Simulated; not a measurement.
## Dielectric response of LiF (110) films

Wanted: ε of rocksalt LiF (110) by finite fields on slabs, and the band edges against the vacuum where run.

Program: an electronic-structure code. Level of theory: plane-wave DFT, PBEsol, built-in PAW, in the first sound run; inputs show where later runs differ. Results are calculated unless marked as measured.

Report form: the programs' logs are mostly left out.

## 1. Set-up

The cell holds 10 atoms: 5 Li and 5 F. Its edges and angles: a = 2.850 Å, b = 4.030 Å, c = 23.699 Å, α = 90.0°, β = 90.0°, γ = 90.0°. It derives from LiF (rocksalt LiF). Vacuum lies along c.

## 2. Relaxation, 10 atoms, units 5

The structure is relaxed first, because levels and dipoles at a surface follow the positions of the outer atoms.

The input, input.yaml:

```yaml
crystal:
  lattice:
    - [2.84964033, 0.0, 0.0]
    - [0.0, 4.03, 0.0]
    - [0.0, 0.0, 23.6992806564]
  atoms:
    - { symbol: Li, position: [0.5, 0.5, 0.3797583619] }
    - { symbol: F, position: [0.5, 0.0, 0.3797583619] }
    - { symbol: Li, position: [0.0, 0.0, 0.4398791809] }
    - { symbol: F, position: [0.0, 0.5, 0.4398791809] }
    - { symbol: Li, position: [0.5, 0.5, 0.5] }
    - { symbol: F, position: [0.5, 0.0, 0.5] }
    - { symbol: Li, position: [0.0, 0.0, 0.5601208191] }
    - { symbol: F, position: [0.0, 0.5, 0.5601208191] }
    - { symbol: Li, position: [0.5, 0.5, 0.6202416381] }
    - { symbol: F, position: [0.5, 0.0, 0.6202416381] }
kpoints:
  mp_grid: { grid: [10, 6, 1] }
hamiltonian:
  xc: pbesol
scf:
  occupations: { method: fixed }
  convergence: { dr2_threshold: 1.0e-09 }
efield:
  axis: 3
  dipole_correction: true
  ramp_position: 0.97
  ramp_width: 0.06
relax:
  f_tol: 0.003
  max_steps: 100
output:
  write_potential: true
  write_density: true
  volumetric_format: npy
```

On the command line:

```
> dft run input.yaml --threads 4 --pin off --max-ram 16384MiB --backend cpu --events-out ev --progress --plain --runs-dir out
```

The job ended after 22 s (4 threads of Arm Neoverse V1, shared host; peak memory 0.59 GiB).

The steps of the relaxation:

| step | energy less that of the first step (eV) | largest force component (eV/Å) |
| --- | --- | --- |
| 1 | 0.0000 | 0.7059 |
| 2 | -0.0849 | 0.3774 |
| 3 | -0.1618 | 0.0672 |
| 4 | -0.1644 | 0.0131 |
| 5 | -0.1645 | 0.0020 |

Forces are held to the 4 operations that the run works with; a distortion that breaks them can't arise in this run.

The atoms that moved most (Å):

| atom | dx | dy | dz | length |
| --- | --- | --- | --- | --- |
| Li9 | 0.000 | 0.000 | -0.185 | 0.185 |
| Li1 | 0.000 | 0.000 | 0.185 | 0.185 |
| Li3 | 0.000 | 0.000 | -0.069 | 0.069 |
| Li7 | 0.000 | 0.000 | 0.069 | 0.069 |
| F10 | 0.000 | 0.000 | -0.065 | 0.065 |
| F2 | 0.000 | 0.000 | 0.065 | 0.065 |
| F4 | 0.000 | 0.000 | -0.013 | 0.013 |
| F8 | 0.000 | 0.000 | 0.013 | 0.013 |

This step gave:

| Item | Value |
| --- | --- |
| gap on the k-mesh | 6.186 eV |
| dipole along the normal | 1.25e-7 e·Å |
| ionisation energy, upper face | 7.148 eV |
| electron affinity, upper face | 0.9623 eV |

Running mean over 1.425 Å of the planar mean; the ramp of the sawtooth is left out. Electron's electrostatic potential energy less the highest filled level against z:

| z (Å) | electron's electrostatic potential energy less the highest filled level (eV) |
| --- | --- |
| 3.0 | 7.15 |
| 3.5 | 7.15 |
| 4.0 | 7.15 |
| 4.5 | 7.15 |
| 5.0 | 7.15 |
| 5.5 | 7.15 |
| 6.0 | 7.15 |
| 6.5 | 7.14 |
| 7.0 | 7.11 |
| 7.5 | 6.97 |
| 8.0 | 5.98 |
| 8.5 | 2.92 |
| 9.0 | 0.485 |
| 9.5 | -0.637 |
| 10.0 | -0.748 |
| 10.5 | -0.0411 |
| 11.0 | 0.295 |
| 11.5 | 0.291 |
| 12.0 | 0.241 |
| 12.5 | 0.331 |
| 13.0 | 0.129 |
| 13.5 | -0.475 |
| 14.0 | -0.844 |
| 14.5 | -0.0171 |
| 15.0 | 1.69 |
| 15.5 | 4.91 |
| 16.0 | 6.80 |
| 16.5 | 7.08 |
| 17.0 | 7.13 |
| 17.5 | 7.14 |
| 18.0 | 7.15 |
| 18.5 | 7.15 |
| 19.0 | 7.15 |
| 19.5 | 7.15 |
| 20.0 | 7.15 |
| 20.5 | 7.15 |

The relaxation took 5 steps and lowered the energy by 0.16 eV; the largest force on the free atoms ends at 0.0020 eV/Å.

The gap is 6.19 eV, with the valence edge 7.15 eV and the conduction edge 0.96 eV under the upper vacuum level.

## 3. The relaxed film, single point, 10 atoms, units 5

The film was relaxed beforehand; a single point on the relaxed positions gives its levels and potential.

input.yaml, the sections that differ from step 2:

```yaml
crystal:
  lattice:
    - [2.84964033, 0.0, 0.0]
    - [0.0, 4.03, 0.0]
    - [0.0, 0.0, 23.6992806564]
  atoms:
    - { symbol: Li, position: [0.5, 0.5, 0.3875545402] }
    - { symbol: F, position: [0.5, 0.0, 0.3825148876] }
    - { symbol: Li, position: [0.0, 0.0, 0.4369794938] }
    - { symbol: F, position: [0.0, 0.5, 0.4393291691] }
    - { symbol: Li, position: [0.5, 0.5, 0.4999999997] }
    - { symbol: F, position: [0.5, 0.0, 0.5000000011] }
    - { symbol: Li, position: [0.0, 0.0, 0.5630205061] }
    - { symbol: F, position: [0.0, 0.5, 0.5606708309] }
    - { symbol: Li, position: [0.5, 0.5, 0.6124454591] }
    - { symbol: F, position: [0.5, 0.0, 0.6174851124] }
output:
  eigenvalues: true
  write_potential: true
  write_density: true
  volumetric_format: npy
# kpoints, hamiltonian, scf, efield: as in step 2
# relax: removed
```

Wall time 7.4 s (4 threads); peak memory 0.62 GiB; 29 s of CPU time.

This step gave:

- gap on the k-mesh: 6.185 eV
- dipole along the normal: 1.00e-7 e·Å
- electron affinity, upper face: 0.9630 eV

Running mean over 1.425 Å of the planar mean; the ramp of the sawtooth is left out. The electron's electrostatic potential energy less the highest filled level by z:

| z (Å) | electron's electrostatic potential energy less the highest filled level (eV) |
| --- | --- |
| 3.0 | 7.15 |
| 3.5 | 7.15 |
| 4.0 | 7.15 |
| 4.5 | 7.15 |
| 5.0 | 7.15 |
| 5.5 | 7.15 |
| 6.0 | 7.15 |
| 6.5 | 7.14 |
| 7.0 | 7.11 |
| 7.5 | 6.97 |
| 8.0 | 5.98 |
| 8.5 | 2.92 |
| 9.0 | 0.485 |
| 9.5 | -0.637 |
| 10.0 | -0.748 |
| 10.5 | -0.0409 |
| 11.0 | 0.295 |
| 11.5 | 0.292 |
| 12.0 | 0.242 |
| 12.5 | 0.331 |
| 13.0 | 0.129 |
| 13.5 | -0.475 |
| 14.0 | -0.844 |
| 14.5 | -0.0168 |
| 15.0 | 1.69 |
| 15.5 | 4.91 |
| 16.0 | 6.80 |
| 16.5 | 7.08 |
| 17.0 | 7.13 |
| 17.5 | 7.15 |
| 18.0 | 7.15 |
| 18.5 | 7.15 |
| 19.0 | 7.15 |
| 19.5 | 7.15 |
| 20.0 | 7.15 |
| 20.5 | 7.15 |

The gap is 6.19 eV, with the valence edge 7.15 eV and the conduction edge 0.96 eV under the upper vacuum level.

## 4. Atoms held, 10 atoms, units 5, field 0.05 V/Å

A sawtooth potential applies the field, turning back in the middle of the vacuum. With the dipole correction the typed value is the field outside the slab. The induced dipole is small, so the SCF threshold is tight.

input.yaml: that of step 3 with these lines changed.

```diff
@@ -22,3 +22,3 @@
   occupations: { method: fixed }
-  convergence: { dr2_threshold: 1.0e-09 }
+  convergence: { dr2_threshold: 1.0e-10 }
 efield:
@@ -28,4 +28,4 @@
   ramp_width: 0.06
+  amplitude: 0.05
 output:
-  eigenvalues: true
   write_potential: true
```

Elapsed: 8.1 s, on 4 threads; peak memory 0.61 GiB; 31 s of CPU time.

This step gave:

```
gap on the k-mesh       : 6.002 eV
dipole along the normal : 0.01290 e·Å
```

The dipole is 0.0129 e·Å, and the gap on the mesh 6.002 eV.

## 5. Single point, 10 atoms, units 5, field -0.05 V/Å

input.yaml: that of step 4 with these lines changed.

```diff
@@ -28,3 +28,3 @@
   ramp_width: 0.06
-  amplitude: 0.05
+  amplitude: -0.05
 output:
```

The job ended after 7.9 s (4 threads; peak memory 0.61 GiB; 31 s of CPU time).

The dipole is -0.0129 e·Å, and the gap on the mesh 6.002 eV.

## 6. Response with the atoms held, 10 atoms, units 5

This step: plane-wave DFT, PBEsol, built-in PAW; response to a field along the normal, atoms held.

The two fields give this film's response with the atoms held: the electronic part.

Numbers from this step:

- equivalent conductor thickness p/(ε₀AE): 4.065 Å
- distance between the outer atoms: 5.569 Å
- thickness: 7.124 Å

Local field over the applied field, running mean. From the potentials at -0.05 and 0.05 V/Å; running mean over 1.425 Å, taken twice. The local field over applied field by z:

| z (Å) | local field over applied field |
| --- | --- |
| 4.15 | 1.000 |
| 4.59 | 1.000 |
| 5.04 | 1.000 |
| 5.33 | 0.999 |
| 5.78 | 0.997 |
| 6.22 | 0.991 |
| 6.67 | 0.976 |
| 7.11 | 0.940 |
| 7.41 | 0.898 |
| 7.85 | 0.803 |
| 8.29 | 0.680 |
| 8.74 | 0.562 |
| 9.18 | 0.480 |
| 9.63 | 0.448 |
| 9.92 | 0.449 |
| 10.37 | 0.464 |
| 10.81 | 0.478 |
| 11.26 | 0.483 |
| 11.70 | 0.483 |
| 12.00 | 0.483 |
| 12.44 | 0.483 |
| 12.89 | 0.478 |
| 13.33 | 0.464 |
| 13.78 | 0.449 |
| 14.07 | 0.448 |
| 14.52 | 0.480 |
| 14.96 | 0.562 |
| 15.40 | 0.680 |
| 15.85 | 0.803 |
| 16.29 | 0.898 |
| 16.59 | 0.940 |
| 17.03 | 0.976 |
| 17.48 | 0.991 |
| 17.92 | 0.997 |
| 18.37 | 0.999 |
| 18.66 | 1.000 |
| 19.11 | 1.000 |
| 19.55 | 1.000 |

Electrons, planar mean, per unit field. Table of induced electron density by z:

z (Å), induced electron density (e/Å³ per V/Å) and a bar from the least value:
```
     4.15    0.00000 ###############
     4.59    0.00000 ###############
     5.04    0.00000 ###############
     5.33    0.00001 ###############
     5.78    0.00002 ###############
     6.22    0.00005 ###############
     6.67    0.00014 ################
     7.11    0.00037 #################
     7.41    0.00070 ###################
     7.85    0.00158 ########################
     8.29    0.00263 ##############################
     8.74    0.00124 ######################
     9.18    0.00130 ######################
     9.63   -0.00062 ###########
     9.92   -0.00041 #############
    10.37   -0.00054 ############
    10.81   -0.00014 ##############
    11.26    0.00044 #################
    11.70   -0.00038 #############
    12.00    0.00039 #################
    12.44   -0.00044 #############
    12.89    0.00014 ################
    13.33    0.00054 ##################
    13.78    0.00041 #################
    14.07    0.00062 ###################
    14.52   -0.00130 ########
    14.96   -0.00124 ########
    15.40   -0.00263 
    15.85   -0.00158 ######
    16.29   -0.00070 ###########
    16.59   -0.00037 #############
    17.03   -0.00014 ##############
    17.48   -0.00005 ###############
    17.92   -0.00002 ###############
    18.37   -0.00001 ###############
    18.66    0.00000 ###############
    19.11    0.00000 ###############
    19.55    0.00000 ###############
```

By hand: between -0.05 and 0.05 V/Å the dipole changes by 0.02580 e·Å, a slope of 0.2580 e·Å²/V. A perfect conductor of thickness t has p = ε₀AEt, so t = 180.95 × 0.2580 / 11.484 = 4.06 Å (e/ε₀ = 180.95 V·Å, A in Å²).

The induced dipole is that of a conductor 4.06 Å thick.

## 7. Relaxing in the field, 10 atoms, field 0.05 V/Å

This step: plane-wave DFT, PBEsol, built-in PAW.

Now the atoms may follow the field. A weak field makes forces of meV/Å to tens of meV/Å, so the force tolerance is set well below the usual one.

input.yaml: that of step 5 with these lines changed.

```diff
@@ -28,3 +28,6 @@
   ramp_width: 0.06
-  amplitude: -0.05
+  amplitude: 0.05
+relax:
+  f_tol: 0.0006
+  max_steps: 70
 output:
```

Wall time 17 s (4 threads); peak memory 0.57 GiB; 66 s of CPU time.

Hardly anything moved in the relaxation; the energy changed by under 0.2 meV an atom.

This step gave:

```
gap on the k-mesh       : 6.125 eV
dipole along the normal : 0.02236 e·Å
```

The relaxation took 4 steps and lowered the energy by 2.4e-4 eV; the largest force on the free atoms ends at 4.6e-4 eV/Å.

The dipole is 0.0224 e·Å, and the gap on the mesh 6.125 eV.

## 8. Relaxing in the field, 10 atoms, field -0.05 V/Å

The opposite sign, again from the field-free geometry; the difference of the two cancels what relaxes without a field.

input.yaml: that of step 7 with these lines changed.

```diff
@@ -28,3 +28,3 @@
   ramp_width: 0.06
-  amplitude: 0.05
+  amplitude: -0.05
 relax:
```

Wall time 17 s (4 threads); peak memory 0.57 GiB.

No atom moved by 0.005 Å in the relaxation.

The relaxation took 4 steps and lowered the energy by 2.4e-4 eV; the largest force on the free atoms ends at 4.6e-4 eV/Å.

The dipole is -0.0224 e·Å, and the gap on the mesh 6.125 eV.

## 9. Response with the atoms relaxed, 10 atoms, units 5

This step: plane-wave DFT, PBEsol, built-in PAW; response to a field along the normal, atoms relaxed.

The two relaxed runs give the static response.

Numbers from this step:

| Property | Result |
| --- | --- |
| equivalent conductor thickness p/(ε₀AE) | 7.046 Å |

Local field over the applied field, running mean. From the potentials at -0.05 and 0.05 V/Å; running mean over 1.425 Å, taken twice. Local field over applied field against z:

| z (Å) | local field over applied field |
| --- | --- |
| 4.15 | 1.000 |
| 4.59 | 1.000 |
| 5.04 | 1.000 |
| 5.33 | 0.999 |
| 5.78 | 0.997 |
| 6.22 | 0.991 |
| 6.67 | 0.970 |
| 7.11 | 0.877 |
| 7.41 | 0.762 |
| 7.85 | 0.596 |
| 8.29 | 0.411 |
| 8.74 | 0.286 |
| 9.18 | 0.144 |
| 9.63 | 0.0395 |
| 9.92 | 0.0335 |
| 10.37 | 0.0508 |
| 10.81 | 0.110 |
| 11.26 | 0.134 |
| 11.70 | 0.143 |
| 12.00 | 0.143 |
| 12.44 | 0.134 |
| 12.89 | 0.110 |
| 13.33 | 0.0508 |
| 13.78 | 0.0335 |
| 14.07 | 0.0395 |
| 14.52 | 0.144 |
| 14.96 | 0.286 |
| 15.40 | 0.411 |
| 15.85 | 0.596 |
| 16.29 | 0.762 |
| 16.59 | 0.877 |
| 17.03 | 0.970 |
| 17.48 | 0.991 |
| 17.92 | 0.997 |
| 18.37 | 0.999 |
| 18.66 | 1.000 |
| 19.11 | 1.000 |
| 19.55 | 1.000 |

The induced dipole is that of a conductor 7.05 Å thick.

## 10. Relaxing the film, 12 atoms, units 6

This step: plane-wave DFT, PBEsol, built-in PAW.

System of this step: LiF (110), 6 units. The cell holds 12 atoms: 6 Li and 6 F. Its edges and angles: a = 2.850 Å, b = 4.030 Å, c = 25.124 Å, α = 90.0°, β = 90.0°, γ = 90.0°. It derives from LiF (rocksalt LiF). Vacuum lies along c.

The next thickness, treated alike, so that differences show the interior and the faces cancel.

The input, input.yaml:

```yaml
crystal:
  lattice:
    - [2.84964033, 0.0, 0.0]
    - [0.0, 4.03, 0.0]
    - [0.0, 0.0, 25.1241008205]
  atoms:
    - { symbol: Li, position: [0.5, 0.5, 0.3582217754] }
    - { symbol: F, position: [0.5, 0.0, 0.3582217754] }
    - { symbol: Li, position: [0.0, 0.0, 0.4149330652] }
    - { symbol: F, position: [0.0, 0.5, 0.4149330652] }
    - { symbol: Li, position: [0.5, 0.5, 0.4716443551] }
    - { symbol: F, position: [0.5, 0.0, 0.4716443551] }
    - { symbol: Li, position: [0.0, 0.0, 0.5283556449] }
    - { symbol: F, position: [0.0, 0.5, 0.5283556449] }
    - { symbol: Li, position: [0.5, 0.5, 0.5850669348] }
    - { symbol: F, position: [0.5, 0.0, 0.5850669348] }
    - { symbol: Li, position: [0.0, 0.0, 0.6417782246] }
    - { symbol: F, position: [0.0, 0.5, 0.6417782246] }
kpoints:
  mp_grid: { grid: [10, 6, 1] }
hamiltonian:
  xc: pbesol
scf:
  occupations: { method: fixed }
  convergence: { dr2_threshold: 1.0e-09 }
efield:
  axis: 3
  dipole_correction: true
  ramp_position: 0.97
  ramp_width: 0.06
relax:
  f_tol: 0.003
  max_steps: 100
output:
  write_potential: true
  write_density: true
  volumetric_format: npy
```

Wall time 37 s (4 threads); peak memory 0.69 GiB; 2.4 min of CPU time.

Relaxation path:

| step | energy less that of the first step (eV) | largest force component (eV/Å) |
| --- | --- | --- |
| 1 | 0.0000 | 0.7074 |
| 2 | -0.0876 | 0.3699 |
| 3 | -0.1736 | 0.1459 |
| 4 | -0.1853 | 0.0663 |
| 5 | -0.1868 | 0.0094 |
| 6 | -0.1868 | 0.0033 |
| 7 | -0.1868 | 0.0003 |

The run keeps the 4 symmetry operations that it works with, so distortions that break them were not tested.

The atoms that moved most (Å):

| atom | dx | dy | dz | length |
| --- | --- | --- | --- | --- |
| Li1 | 0.000 | 0.000 | 0.200 | 0.200 |
| Li11 | 0.000 | 0.000 | -0.200 | 0.200 |
| Li9 | 0.000 | 0.000 | 0.089 | 0.089 |
| Li3 | 0.000 | 0.000 | -0.089 | 0.089 |
| F2 | 0.000 | 0.000 | 0.068 | 0.068 |
| F12 | 0.000 | 0.000 | -0.068 | 0.068 |
| Li5 | 0.000 | 0.000 | 0.060 | 0.060 |
| Li7 | 0.000 | 0.000 | -0.060 | 0.060 |

Final coordinates:

```cif
data_structure
_symmetry_space_group_name_H-M 'P 1'
_symmetry_Int_Tables_number 1
_cell_length_a 2.8496
_cell_length_b 4.0300
_cell_length_c 25.1241
_cell_angle_alpha 90.000
_cell_angle_beta 90.000
_cell_angle_gamma 90.000
_cell_volume 288.53
loop_
_atom_site_label
_atom_site_type_symbol
_atom_site_fract_x
_atom_site_fract_y
_atom_site_fract_z
_atom_site_occupancy
Li1 Li 0.50000 0.50000 0.36616 1
F2 F 0.50000 0.00000 0.36093 1
Li3 Li 0.00000 0.00000 0.41141 1
F4 F 0.00000 0.50000 0.41447 1
Li5 Li 0.50000 0.50000 0.47403 1
F6 F 0.50000 0.00000 0.47225 1
Li7 Li 0.00000 0.00000 0.52597 1
F8 F 0.00000 0.50000 0.52775 1
Li9 Li 0.50000 0.50000 0.58859 1
F10 F 0.50000 0.00000 0.58553 1
Li11 Li 0.00000 0.00000 0.63384 1
F12 F 0.00000 0.50000 0.63907 1
```

The relaxation took 7 steps and lowered the energy by 0.19 eV; the largest force on the free atoms ends at 3.2e-4 eV/Å.

The gap is 6.27 eV, with the valence edge 7.22 eV and the conduction edge 0.95 eV under the upper vacuum level.

## 11. The relaxed film, single point, 12 atoms, units 6

input.yaml, the sections that differ from step 10:

```yaml
crystal:
  lattice:
    - [2.84964033, 0.0, 0.0]
    - [0.0, 4.03, 0.0]
    - [0.0, 0.0, 25.1241008205]
  atoms:
    - { symbol: Li, position: [0.5, 0.5, 0.366163016] }
    - { symbol: F, position: [0.5, 0.0, 0.3609340423] }
    - { symbol: Li, position: [0.0, 0.0, 0.4114072023] }
    - { symbol: F, position: [0.0, 0.5, 0.4144727122] }
    - { symbol: Li, position: [0.5, 0.5, 0.4740259225] }
    - { symbol: F, position: [0.5, 0.0, 0.4722461935] }
    - { symbol: Li, position: [0.0, 0.0, 0.5259740776] }
    - { symbol: F, position: [0.0, 0.5, 0.5277538059] }
    - { symbol: Li, position: [0.5, 0.5, 0.5885927978] }
    - { symbol: F, position: [0.5, 0.0, 0.5855272875] }
    - { symbol: Li, position: [0.0, 0.0, 0.6338369845] }
    - { symbol: F, position: [0.0, 0.5, 0.639065958] }
output:
  eigenvalues: true
  write_potential: true
  write_density: true
  volumetric_format: npy
  elf: true
# kpoints, hamiltonian, scf, efield: as in step 10
# relax: removed
```

Wall time 10 s (4 threads); peak memory 0.75 GiB; 39 s of CPU time.

The gap is 6.27 eV, with the valence edge 7.22 eV and the conduction edge 0.95 eV under the upper vacuum level.

## 12. Atoms held, 12 atoms, units 6, field 0.05 V/Å

input.yaml: that of step 11 with these lines changed.

```diff
@@ -24,3 +24,3 @@
   occupations: { method: fixed }
-  convergence: { dr2_threshold: 1.0e-09 }
+  convergence: { dr2_threshold: 1.0e-10 }
 efield:
@@ -30,4 +30,4 @@
   ramp_width: 0.06
+  amplitude: 0.05
 output:
-  eigenvalues: true
   write_potential: true
@@ -35,2 +35 @@
   volumetric_format: npy
-  elf: true
```

Elapsed: 11 s, on 4 threads; peak memory 0.73 GiB; 42 s of CPU time.

The dipole is 0.0152 e·Å, and the gap on the mesh 6.043 eV.

## 13. Single point, 12 atoms, units 6, field -0.05 V/Å

input.yaml: that of step 12 with these lines changed.

```diff
@@ -30,3 +30,3 @@
   ramp_width: 0.06
-  amplitude: 0.05
+  amplitude: -0.05
 output:
```

It took 11 s on 4 threads; peak memory 0.73 GiB.

The dipole is -0.0152 e·Å, and the gap on the mesh 6.044 eV.

## 14. Response with the atoms held, 12 atoms, units 6

This step: plane-wave DFT, PBEsol, built-in PAW; response to a field along the normal, atoms held.

Local field over the applied field, running mean. From the potentials at -0.05 and 0.05 V/Å; running mean over 1.425 Å, taken twice. The local field over applied field by z:

| z (Å) | local field over applied field |
| --- | --- |
| 4.5 | 1.000 |
| 5.0 | 1.000 |
| 5.5 | 0.998 |
| 6.0 | 0.995 |
| 6.5 | 0.984 |
| 7.0 | 0.953 |
| 7.5 | 0.883 |
| 8.0 | 0.766 |
| 8.5 | 0.626 |
| 9.0 | 0.510 |
| 9.5 | 0.452 |
| 10.0 | 0.450 |
| 10.5 | 0.471 |
| 11.0 | 0.486 |
| 11.5 | 0.486 |
| 12.0 | 0.478 |
| 12.5 | 0.473 |
| 13.0 | 0.476 |
| 13.5 | 0.485 |
| 14.0 | 0.488 |
| 14.5 | 0.476 |
| 15.0 | 0.455 |
| 15.5 | 0.447 |
| 16.0 | 0.490 |
| 16.5 | 0.593 |
| 17.0 | 0.732 |
| 17.5 | 0.858 |
| 18.0 | 0.940 |
| 18.5 | 0.979 |
| 19.0 | 0.993 |
| 19.5 | 0.998 |
| 20.0 | 0.999 |
| 20.5 | 1.000 |

The induced dipole is that of a conductor 4.79 Å thick.

(Part 1 of 3 ends here.)

[Logs are printed without paths, hosts, clocks, repeated set-up lines and the standing remarks that a program may print on its own settings, such as how far it seeks lower states.]

[Hosts, paths, dates, database ids (printed as entryN), source tags and the programs' standing remarks are cut or masked in the printed files.]

[Maps of the electrostatic potential energy from the program leave out the sawtooth potential of an applied field or a dipole correction, so their vacuum need not be flat; planar profiles and work functions include it.]
